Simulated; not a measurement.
**What do other settings change for wurtzite SiC, size series (36 atoms)?**

Symmetry: P6_3mc, No. 186, hexagonal system. The conventional cell has a = 3.076 Å, b = 3.076 Å, c = 5.048 Å, α = 90.00°, β = 90.00°, γ = 120.00°. Si has 4 C at 1.88 to 1.89 Å nearest. C has 4 Si at 1.88 to 1.89 Å nearest. Wurtzite SiC (a = 3.076 Å, c = 5.048 Å), 3 x 3 x 1 conventional cells; ideal positions. Farther neighbours are not listed.

Geometry: as built.

Reference run: Kohn-Sham DFT, PBE, PAW (set soft_2), plane waves, cutoff 420 eV, k-mesh 1×1×2, fixed occupations.

```
r.m.s. force component                           : 0.1353 eV/Å
pressure                                         : 4.23 GPa
gap (highest filled to lowest empty level) : 2.178 eV
SCF cycles                                       : 6
time                                             : 95 s on 4 threads of Arm Neoverse V1, shared host
```

Variants, in no order:
A. Γ point alone
B. cutoff 350 eV
C. dispersion D3(BJ)
D. cutoff 300 eV

Q: Order the variants from the smallest to the largest r.m.s. change of the forces.

C, D, B, A.

| variant | Δ force, r.m.s. (meV/Å) | share of r.m.s. force (%) |
| --- | --- | --- |
| C. dispersion D3(BJ) | 0.363 | 0.268 |
| D. cutoff 300 eV | 0.785 | 0.580 |
| B. cutoff 350 eV | 1.35 | 0.999 |
| A. Γ point alone | 243 | 180 |

The cell is under 6 Å thick along one periodic direction, so every atom has periodic images of itself close by, which move with it and show among its neighbours and in g(r).

[Logs are printed without paths, hosts, clocks, repeated set-up lines and the standing remarks that a program may print on its own settings, such as how far it seeks lower states.]

[Hosts, paths, dates, database ids (printed as entryN), source tags and the programs' standing remarks are cut or masked in the printed files.]
